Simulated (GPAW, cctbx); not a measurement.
# What do these deviations say about the bonding?

ZnSnSb2, I-42d (no. 122), a = 6.3691 Å, b = 6.3691 Å, c = 12.8007 Å, α = 90.00°, β = 90.00°, γ = 90.00°.

```
atom  mult.       x    y    z
 Sb1      8  0.7762  1/4  1/8
 Sn1      4     1/2    0  1/4
 Zn1      4       0  1/2  1/4
```

The structure was built from the chalcopyrite structure type, with a starting volume within about 10 % of a database entry's, and then relaxed; it need not be the stable form.

Absolute values of the static structure factors of the conventional cell from DFT (PBE, GPAW) against free spherical atoms, in electrons:

```csv
hkl,d (Å),free atoms,crystal
101,5.702,21.48,21.49
112,3.683,454.30,455.15
103,3.545,78.55,78.59
004,3.200,74.18,74.70
200,3.185,64.72,65.29
202,2.851,9.12,9.04
211,2.780,92.27,92.36
105,2.375,71.34,71.67
213,2.369,55.29,55.34
204,2.257,558.90,557.87
```

**Question.** Which way does charge move, and which reflections show it best?

Project each element's phase sum on the total phase. |F| rises if density moves to atoms that scatter in phase and falls if it moves to atoms that scatter against it; the rule is for low angles, since changes of shape take over beyond. Where all elements are in phase the terms compete, and the compactness of the donor's and the acceptor's density matters too.

| hkl | Sb in phase | Sn in phase | Zn in phase | change (e) | (%) |
| --- | --- | --- | --- | --- | --- |
| 101 | -0.7 | +2.8 | -2.8 | +0.01 | 0.0 |
| 112 | +6.2 | +2.5 | +2.5 | +0.84 | +0.2 |
| 103 | +0.7 | +2.8 | -2.8 | +0.04 | +0.1 |
| 004 | +8.0 | -4.0 | -4.0 | +0.52 | +0.7 |
| 200 | +7.8 | -4.0 | -4.0 | +0.57 | +0.9 |
| 202 | +0.2 | 0.0 | 0.0 | -0.08 | -0.9 |
| 211 | +1.3 | +2.3 | -2.3 | +0.09 | +0.1 |
| 105 | +0.7 | +2.8 | -2.8 | +0.33 | +0.5 |

Low-angle reflections that set elements apart and change by more than 0.05 e: 004, 200, 202, 211 and 105 (101 and 103 hardly move and tell little). The signs fit a gain of density on Sb and a loss on Sn and Zn, apart from 202. The best witness is 200, +0.9 %, where Sb enters with +7.8. The real-space density agrees: Voronoi charges Sb -0.07, Sn +0.08, Zn +0.07 e. The shortest bond, Sb–Zn, has Δρ = +0.09 e/Å³ at its midpoint, a covalent bond charge.

Wall times of the underlying runs (ZnSnSb2), on shared hosts:

| program | run | level | atoms | k-mesh | cutoff | hardware | wall time |
| --- | --- | --- | --- | --- | --- | --- | --- |
| GPAW | relaxation | PBE | 8 | 4×4×4 | 570 eV | 4 MPI ranks of Arm Neoverse V2 | 18 min |
| GPAW | SCF and density | PBE | 8 | 4×4×4 | 450 eV | 4 MPI ranks of Arm Neoverse V2 | 64 s |
| cctbx | structure factors | – | – | – | – | 1 thread of Arm Neoverse V2 | 0.29 s |

Each time is that of one step. Some steps read the files of earlier runs, which need not all be listed here.

[Outputs are excerpts: Python notices, other lines and further rows are left out; steps that failed or that the build refused (PBEsol, TPSS) are not shown.]

[Logs are printed without paths, hosts, clocks, repeated set-up lines and the standing remarks that a program may print on its own settings, such as how far it seeks lower states.]
